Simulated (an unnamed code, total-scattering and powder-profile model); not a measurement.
## A powder scan of Be5Ge2

Simulated profile: kinematic lines, pseudo-Voigt shape with a Gaussian part from the instrument and a Lorentzian part 0.9λ/(D cos θ) + 4ε tan θ from the sample; no absorption or asymmetry.

Set-up: Cu Kα1+Kα2 X-rays, λ = 1.5406 Å (Kα1); 5° to 75° in steps of 0.013°; instrument width H² = U tan²θ + V tan θ + W with U = 0.0126, V = -0.00215, W = 0.00635 deg²; strongest peak 30000 counts, Poisson noise, background 1 % of it at low angle. The phase is pure Be5Ge2. The structure is made up (other elements in a known structure type) and was relaxed with DFT (r2SCAN) in that symmetry; it need not be stable. Peaks picked from the smoothed scan:

```tsv
2θ (°)	height	FWHM (°)
14.967	1.1	0.354
27.904	100.0	0.367
30.190	27.8	0.353
33.018	67.9	0.373
36.430	2.6	0.357
44.426	3.5	0.286
45.860	39.0	0.419
48.870	28.2	0.420
54.530	12.8	0.387
55.887	22.9	0.461
57.650	11.6	0.432
58.530	8.8	0.335
62.747	2.3	0.475
66.939	1.3	0.464
69.237	7.9	0.512
73.917	7.8	0.494
```

Picked widths are read at half the prominence, so those of peaks with close neighbours or at the end of the range are artefacts. Each line has a Kα2 partner, which isn't picked apart here.

Q: What cell do the peaks give, and how far can it be trusted?

On hexagonal axes (1/d² = 4(h² + hk + k²)/(3a²) + l²/c²) the peaks free of neighbours at other d are 27.904° = 012, 30.190° = 006, 33.018° = 104, 36.430° = 015, 44.426° = 107, 45.860° = 110, 48.870° = 018, 54.530° = 202, 55.887° = 116, 69.237° = 208. Least squares on the picked positions gives a = 3.9548 Å, c = 17.7489 Å, r.m.s. 0.0070° in 2θ. The other picked peaks are weak, overlap or lie at the end of the range, and are left out of the fit. Where Kα1 and Kα2 aren't resolved the maximum lies above the Kα1 position, which biases the cell low.

The simulation used a = 3.9571 Å, c = 17.7608 Å in R3m, with crystallites of 25 nm; 22 lines above 0.2 % of the strongest lie in the range and 16 maxima were picked. The fitted edges miss the true ones by up to 0.0119 Å.

All indices obey -h+k+l=3n, so the lattice is rhombohedrally centred (R). The space group sets no further condition on zones or rows. Absences alone leave R3, R-3, R32, R3m and R-3m; intensities must choose among them.

The run (unnamed code, cell relaxation, r2SCAN, Be5Ge2, 7 atoms, k-mesh 8×8×8, cutoff 500 eV) took 18 s on 4 threads of AMD EPYC 9B45 (Zen 5), shared host.

[Logs are printed without paths, hosts, clocks, repeated set-up lines and the standing remarks that a program may print on its own settings, such as how far it seeks lower states.]

[A formula made up here can match a known compound.]
